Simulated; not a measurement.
# SiC/HfB2: a contact from a semiconductor to a metal

Wanted: barrier heights, local density of states and T(E) for SiC/HfB2. The semiconductor is SiC zinc blende(111), undoped, with its far face capped by hydrogen, and the metal is HfB2 AlB2(0001), with SiC wurtzite(0001) between them (whole bilayers). After relaxation the nearest pair at the metal is B–Si at 2.69 Å, at a slant, too long for a bond. The common net has a side of 3.094 Å, which strains the semiconductor by -0.1 %, the layer between by +0.1 % and the metal by -1.8 %, against typed lattice constants near PBE's. The first steps treat the bulk crystals alone.

Program: an electronic-structure code. Level of theory: PBE DFT, plane waves, PAW files, in the first sound run; inputs show where later runs differ. Results are calculated unless marked as measured.

This is a report of a sequence of runs, with most program output left out.

### 1. The starting structure

It takes space group F-43m (No. 216, cubic). The conventional cell has a = 4.378 Å, b = 4.378 Å, c = 4.378 Å, α = 90.00°, β = 90.00°, γ = 90.00°. Nearest to Si lie 4 C at 1.90 Å. C has 4 Si at 1.90 Å nearest. Farther neighbours are not listed. That group holds within 0.01 Å; judged at 0.001 Å it is R3m (No. 160).

### 2. Layer spacing of the electrode, 6 atoms, electrode SiC zinc blende(111)

The electrode is held to the junction's net and relaxed along the normal; its spacing is used for the ideal lead layers.

input.yaml reads:

```yaml
crystal:
  lattice:
    - [3.094, 0.0, 0.0]
    - [-1.547, 2.6794825993, 0.0]
    - [0.0, 0.0, 7.5917454282]
  atoms:
    - { symbol: Si, position: [0.0, 0.0, 0.0] }
    - { symbol: C, position: [0.0, 0.0, 0.25] }
    - { symbol: Si, position: [0.3333333333, 0.6666666667, 0.3333333333] }
    - { symbol: C, position: [0.3333333333, 0.6666666667, 0.5833333333] }
    - { symbol: Si, position: [0.6666666667, 0.3333333333, 0.6666666667] }
    - { symbol: C, position: [0.6666666667, 0.3333333333, 0.9166666667] }
kpoints:
  mp_grid: { grid: [12, 12, 4] }
scf:
  occupations: { method: fermi_dirac, width: 0.1 }
  max_iter: 150
hamiltonian:
  xc: pbe
relax:
  f_tol: 0.01
  max_steps: 40
  cell: { fix: [a, b, angles] }
```

Launch:

```sh
> dft run input.yaml --threads 4 --pin off --max-ram 10240MiB --backend cpu --events-out ev --progress --plain --runs-dir out
```

Elapsed: 8.4 s, on 4 threads of Arm Neoverse V1, shared host; peak memory 0.43 GiB; 30 s of CPU time.

Little changed from the start: no atom moved by 0.005 Å and no cell edge by 0.1 %.

Numbers from this step:

```yaml
free_energy: -2661.4805 eV
fermi_energy: 10.09 eV
pressure: 0.3680 GPa
```

### 3. Layer spacing of the electrode, 3 atoms, electrode HfB2 AlB2(0001)

System of this step: HfB2. Symmetry: P6/mmm, No. 191, hexagonal system. The conventional cell has a = 3.094 Å, b = 3.094 Å, c = 3.533 Å, α = 90.00°, β = 90.00°, γ = 120.00°. Hf has 12 B at 2.51 Å nearest. B has 3 B at 1.79 Å and 6 Hf at 2.51 Å nearest. Farther neighbours are not listed.

input.yaml, the sections that differ from step 2:

```yaml
crystal:
  lattice:
    - [3.094, 0.0, 0.0]
    - [-1.547, 2.6794825993, 0.0]
    - [0.0, 0.0, 3.5334311111]
  atoms:
    - { symbol: Hf, position: [0.0, 0.0, 0.0] }
    - { symbol: B, position: [0.3333333333, 0.6666666667, 0.5] }
    - { symbol: B, position: [0.6666666667, 0.3333333333, 0.5] }
kpoints:
  mp_grid: { grid: [12, 12, 9] }
# scf, hamiltonian, relax: as in step 2
```

Run time: 3.2 s. Hardware: 4 threads; peak memory 0.37 GiB; 11 s of CPU time.

The steps of the relaxation:

```
step  energy less that of the first step (eV)  largest force component (eV/Å)  pressure (GPa)  volume (Å³)
   1                                   0.0000                          0.0000            5.84        29.29
   2                                  -0.0007                          0.0000            7.63        29.08
   3                                  -0.0009                          0.0000            6.88        29.17
  4*                                  -0.0008                          0.0000            6.88        29.17
```

Relaxation steps marked * repeat the geometry before them on a plane-wave basis chosen anew for their cell, so energy and pressure can jump there.

Forces are held to the 24 operations that the run works with; a distortion that breaks them can't arise in this run.

```
conventional cell, symmetrised  before  after  change
                         a (Å)   3.094  3.094  -0.0 %
                         b (Å)   3.094  3.094  -0.0 %
                         c (Å)   3.533  3.518  -0.4 %
              volume (Å³/atom)    9.76   9.72  -0.4 %
```

Final coordinates:

```
Hf B
1.0
     3.09400    0.00000    0.00000
    -1.54700    2.67948    0.00000
     0.00000    0.00000    3.51839
Hf B
1 2
Direct
  0.00000 0.00000 0.00000
  0.33333 0.66667 0.50000
  0.66667 0.33333 0.50000
```

This step gave:

```yaml
free_energy: -16036.1912 eV
fermi_energy: 20.97 eV
pressure: 6.878 GPa
```

### 4. Relaxation

System of this step: SiC/HfB2. The cell holds 23 atoms: 7 C, 7 Si, 6 B, 2 Hf and 1 H. Its edges and angles: a = 3.094 Å, b = 3.094 Å, c = 40.002 Å, α = 90.0°, β = 90.0°, γ = 120.0°. Vacuum lies along c.

The bonds at the contact set its dipole, and with it the barrier heights, so the interface is relaxed first in a short slab. The dipole correction removes the field between the unlike outer faces.

input.yaml reads:

```yaml
crystal:
  lattice:
    - [3.094, 0.0, 0.0]
    - [-1.547, 2.6794825993, 0.0]
    - [0.0, 0.0, 40.0018249478]
  atoms:
    - { symbol: C, position: [0.0, 0.0, 0.1999908757] }
    - { symbol: Si, position: [0.33333333, 0.66666667, 0.2158062904] }
    - { symbol: C, position: [0.33333333, 0.66666667, 0.2632525347] }
    - { symbol: Si, position: [0.66666667, 0.33333333, 0.2790679494] }
    - { symbol: C, position: [0.66666667, 0.33333333, 0.3265141937] }
    - { symbol: Si, position: [0.0, 0.0, 0.3423296084] }
    - { symbol: C, position: [0.0, 0.0, 0.3903274186] }
    - { symbol: Si, position: [0.33333333, 0.66666667, 0.4059028309] }
    - { symbol: C, position: [0.33333333, 0.66666667, 0.4536421028] }
    - { symbol: Si, position: [0.0, 0.0, 0.4692175151] }
    - { symbol: C, position: [0.0, 0.0, 0.5169567869] }
    - { symbol: Si, position: [0.33333333, 0.66666667, 0.5325321992] }
    - { symbol: C, position: [0.33333333, 0.66666667, 0.5802714711] }
    - { symbol: Si, position: [0.0, 0.0, 0.5958468834] }
    - { symbol: B, position: [0.33333333, 0.66666667, 0.6233456288] }
    - { symbol: B, position: [0.66666667, 0.33333333, 0.6233456288] }
    - { symbol: Hf, position: [0.0, 0.0, 0.6675115027] }
    - { symbol: B, position: [0.33333333, 0.66666667, 0.7116773766] }
    - { symbol: B, position: [0.66666667, 0.33333333, 0.7116773766] }
    - { symbol: Hf, position: [0.0, 0.0, 0.7558432504] }
    - { symbol: B, position: [0.33333333, 0.66666667, 0.8000091243] }
    - { symbol: B, position: [0.66666667, 0.33333333, 0.8000091243] }
    - { symbol: H, position: [0.0, 0.0, 0.1724921303] }
kpoints:
  mp_grid: { grid: [8, 8, 1] }
scf:
  occupations: { method: fermi_dirac, width: 0.1 }
  max_iter: 150
hamiltonian:
  xc: pbe
efield:
  axis: 3
  dipole_correction: true
relax:
  f_tol: 0.04
  max_steps: 60
output:
  forces: true
```

The job ended after 81 s (4 threads; peak memory 1 GiB).

Step by step:

```
step  energy less that of the first step (eV)  largest force component (eV/Å)
   1                                   0.0000                          5.0965
   2                                  -0.9445                          2.3293
   3                                  -1.5772                          2.2562
   4                                  -2.1904                          1.9015
   5                                  -2.7200                          0.8311
   6                                  -2.9448                          0.5558
   7                                  -2.9609                          0.3548
   8                                  -2.9709                          0.0262
   9                                  -2.9709                          0.0259
```

Forces are held to the 6 operations that the run works with; a distortion that breaks them can't arise in this run.

The atoms that moved most (Å):

```
atom     dx     dy     dz  length
 B15  0.000  0.000  0.711   0.711
Hf20  0.000  0.000  0.670   0.670
Hf17  0.000  0.000  0.656   0.656
 B19  0.000  0.000  0.656   0.656
 B18  0.000  0.000  0.655   0.655
 B16  0.000  0.000  0.639   0.639
 B21  0.000  0.000  0.563   0.563
 B22  0.000  0.000  0.562   0.562
```

Numbers from this step:

| Item | Value |
| --- | --- |
| free energy | -38606.6929 eV |
| Fermi energy | 7.340 eV |

The largest force component on a free atom ends at 0.026 eV/Å. At one or more of this run's solves the program warned of density in the dipole ramp over its bound, where dipole, forces and levels can be off.

### 5. T(E) from the semiconductor into the metal, atomic planes in the barrier 8, gap between the electrodes 12.26 Å

This step: PBE DFT, plane waves, PAW files; ballistic transmission by layer matching between semi-infinite leads.

System of this step: SiC/HfB2. The cell holds 41 atoms: 11 C, 11 Si, 12 B, 6 Hf and 1 H. Cell: a = 3.094 Å, b = 3.094 Å, c = 62.517 Å, α = 90.0°, β = 90.0°, γ = 120.0°. Regions: left electrode, 14 atoms (7 C and 7 Si); barrier, 8 atoms (4 C and 4 Si); right electrode, 18 atoms (12 B and 6 Hf). Vacuum lies along c.

The semiconductor is one lead and the metal the other. The lead's open channels mark its band edges against the Fermi level.

input.yaml reads:

```yaml
crystal:
  lattice:
    - [3.094, 0.0, 0.0]
    - [-1.547, 2.6794825993, 0.0]
    - [0.0, 0.0, 62.5167970067]
  atoms:
    - { symbol: C, position: [0.66666667, 0.33333333, 0.1295651791] }
    - { symbol: Si, position: [0.0, 0.0, 0.1396831609] }
    - { symbol: C, position: [0.0, 0.0, 0.1700195933] }
    - { symbol: Si, position: [0.33333333, 0.66666667, 0.1801375751] }
    - { symbol: C, position: [0.33333333, 0.66666667, 0.2104740076] }
    - { symbol: Si, position: [0.66666667, 0.33333333, 0.2205919894] }
    - { symbol: C, position: [0.66666667, 0.33333333, 0.2509284218] }
    - { symbol: Si, position: [0.0, 0.0, 0.2610464036] }
[... 29 atom lines left out ...]
    - { symbol: B, position: [0.33333333, 0.66666667, 0.859890557] }
    - { symbol: B, position: [0.66666667, 0.33333333, 0.859890557] }
    - { symbol: Hf, position: [0.0, 0.0, 0.8880300921] }
    - { symbol: H, position: [0.66666667, 0.33333333, 0.1119699079] }
kpoints:
  mp_grid: { grid: [12, 12, 1] }
scf:
  occupations: { method: fermi_dirac, width: 0.1 }
  max_iter: 150
hamiltonian:
  xc: pbe
efield:
  axis: 3
  dipole_correction: true
output:
  transmission:
    kmesh: [18, 18]
    e_range: [-2.5, 2.5]
    de: 0.05
    leads: [[5, 7], [31, 34]]
  dos: { projected: true, e_range: [-6, 5], de: 0.05 }
  write_potential: true
  write_density: true
  volumetric_format: npy
  elf: true
```

Wall time 4 min (4 threads); peak memory 3.3 GiB; 15 min of CPU time.

This step gave:

```
free energy                                         : -105987.3117 eV
Fermi energy                                        : 10.97 eV
level to which the leads are filled                 : 0 eV from the Fermi level
transmission at the Fermi level (a spin, zone mean) : 0
channels of the lower lead                          : 0
channels of the upper lead                          : 0.2438
potential step in the lower lead                    : 14.4 meV
potential step in the upper lead                    : 66.5 meV
```

One spin. Table of transmission, zone mean by energy, zero at the Fermi level:

```
energy (eV)  transmission, zone mean
      -2.50                    0.113
      -2.35                    0.119
      -2.25                    0.120
      -2.10                    0.131
      -2.00                    0.168
      -1.95                    0.156
      -1.80                    0.132
      -1.70                    0.104
      -1.55                   0.0959
      -1.40                   0.0162
      -1.30                  0.00113
      -1.15                        0
      -1.00                        0
      -0.90                        0
      -0.75                        0
      -0.60                        0
      -0.45                        0
      -0.35                        0
      -0.20                        0
      -0.05                        0
       0.00                        0
       0.05                        0
       0.20                        0
       0.35                        0
       0.45                        0
       0.60                        0
       0.75                   2.3e-4
       0.90                   8.8e-4
       1.00                  0.00109
       1.15                  0.00126
       1.30                  0.00412
       1.40                  0.00478
       1.55                  0.00795
       1.70                   0.0137
       1.80                   0.0311
       1.95                   0.0472
       2.10                    0.102
       2.25                    0.141
       2.35                    0.164
       2.50                    0.228
```

One spin. Open channels, zone mean against energy, zero at the Fermi level:

```
energy (eV)  lower lead  upper lead
     -2.400        1.17       0.769
     -2.200       0.898       0.806
     -2.000       0.620       0.806
     -1.800       0.472       0.731
     -1.600       0.324       0.806
     -1.400       0.157       0.787
     -1.200           0       0.602
     -1.000           0       0.528
     -0.800           0       0.540
     -0.600           0       0.262
     -0.400           0       0.225
     -0.200           0       0.299
      0.000           0       0.244
      0.200     0.00926       0.281
      0.400      0.0648       0.522
      0.600       0.120       0.633
      0.800       0.139        0.75
      1.000       0.176       0.880
      1.200       0.306       0.997
      1.400       0.306        1.22
      1.600       0.361        1.42
      1.800       0.472        1.66
      2.000       0.528        1.64
      2.200       0.602        1.73
      2.400       0.639        1.65
```

Projected DOS an atom over height of the atomic layer and energy from the Fermi level. Layers: H C Si C Si C Si C Si C Si C Si C Si C Si C Si C Si C Si B2 Hf B2 Hf B2 Hf B2 Hf B2 Hf B2 Hf; projections on atoms miss part of the total, and the computed bands can run out at the top of the range; a column is the mean of 3 neighbouring layers, the last of those left over.

Ten even steps from '_' (0.00 states/eV) to '@' (0.95 states/eV), each cell a mean:
```
::::--::--::--::##++@@##
::::--::----==::%%==##++
::--------::--..**==**++
::::::::--::--::**--##**
..........::::::++--**##
__............::++--++##
______________..==--==++
______________..--::==++
______________::::....==
______________....__..**
________________..__..@@
______________..--....--
______________----..----
..::..--..::..----::==++
::==--==--==::--==--++++
--**==**==**==--**++**==
--**==**==##++==++++==--
--**++**==**++==++****++
--**++**++++======++====
--++==++==++------==----
--==--==--==----------::
--------------::::::::::
```
Columns: height of the atomic layer (Å) from 7.94 to 54.6 (not evenly spaced); rows upwards: energy from the Fermi level (eV) from -6 to 5.

ELF in the ca plane at fractional y = 0.333, with atoms of C and Si and B and H within 0.2 Å of it. It is the smooth field of the valence electrons, not physical close to the nuclei.

Ten even steps from '0' (0.01) to '9' (0.91), each cell a mean:
```
11235531124553112354324677763111367775211247
00001110000111000011115642465323663256533466
00000000000000000000015510165435761026644574
00011110001111000111114653565223564356432466
11246641124664212455424678762111367775211146
33579963358996335799743567641232146663123125
34689974468997446899843455531343135552134224
33579863357986335788643567742232146763122125
```
Columns run along c (16.0 Å, from fractional 0.43 to 0.69 of the cell), rows up along a (3.1 Å). Atoms in or near the plane, at fractional coordinates: B at (0.58, 0.67), B at (0.63, 0.67).

Valence density in the ca plane at fractional y = 0.333, with atoms of C and Si and B and H within 0.2 Å of it. It is the smooth field of the valence electrons, not physical close to the nuclei.

Ten even steps from '0' (0.0 e/Å³) to '9' (1.4 e/Å³), each cell a mean:
```
00011110001111000111111234421121224432122123
00000000000000000000001244431111234443111124
00000000000000000000001232432111243243111124
00000000000000000000001244431111234442111124
00012210001211000121111134321222223432122123
11234421113442111344211122222464222322256322
11246521124653112455311122223796222222389522
11134321113432111243211123322464223322255322
```
Columns run along c (16.0 Å, from fractional 0.43 to 0.69 of the cell), rows up along a (3.1 Å). Atoms in or near the plane, at fractional coordinates: B at (0.58, 0.67), B at (0.63, 0.67).

Electrostatic potential energy in the ca plane at fractional y = 0.333, with atoms of C and Si and B and H within 0.2 Å of it. With pseudopotentials it is smooth inside the atoms' cores, unlike the true potential.

Ten even steps from '0' (-43 eV) to '9' (15 eV), each cell a mean:
```
99999999999999999999987889999998999975568987
99999999999999999986741389999999999840026731
99999999999999999961410179999999999730006610
99999999999999999987751489999999999851037841
99999999999999999999988889999988899986578988
99999999999999999999998878999877899988899998
99999999999999999999998777898877899999999998
99999999999999999999998888999888899988889998
```
Columns run along c (16.0 Å, from fractional 0.00 to 0.26 of the cell; values clipped at the 3rd and 97th percentile), rows up along a (3.1 Å). Atoms in or near the plane, at fractional coordinates: C at (0.13, 0.67), Si at (0.22, 0.67), C at (0.25, 0.67), H at (0.11, 0.67).

The semiconductor's channels close between -1.30 and +0.10 eV. In the worse lead the potential repeats within 66 meV, which the program flags as too much for a lead, so the metal lead, which has this step, is on the short side. At one or more of this run's solves the program warned of density in the dipole ramp over its bound, where dipole, forces and levels can be off.

[end of part 1 of 2]

[Logs are printed without paths, hosts, clocks, repeated set-up lines and the standing remarks that a program may print on its own settings, such as how far it seeks lower states.]

[Hosts, paths, dates, database ids (printed as entryN), source tags and the programs' standing remarks are cut or masked in the printed files.]
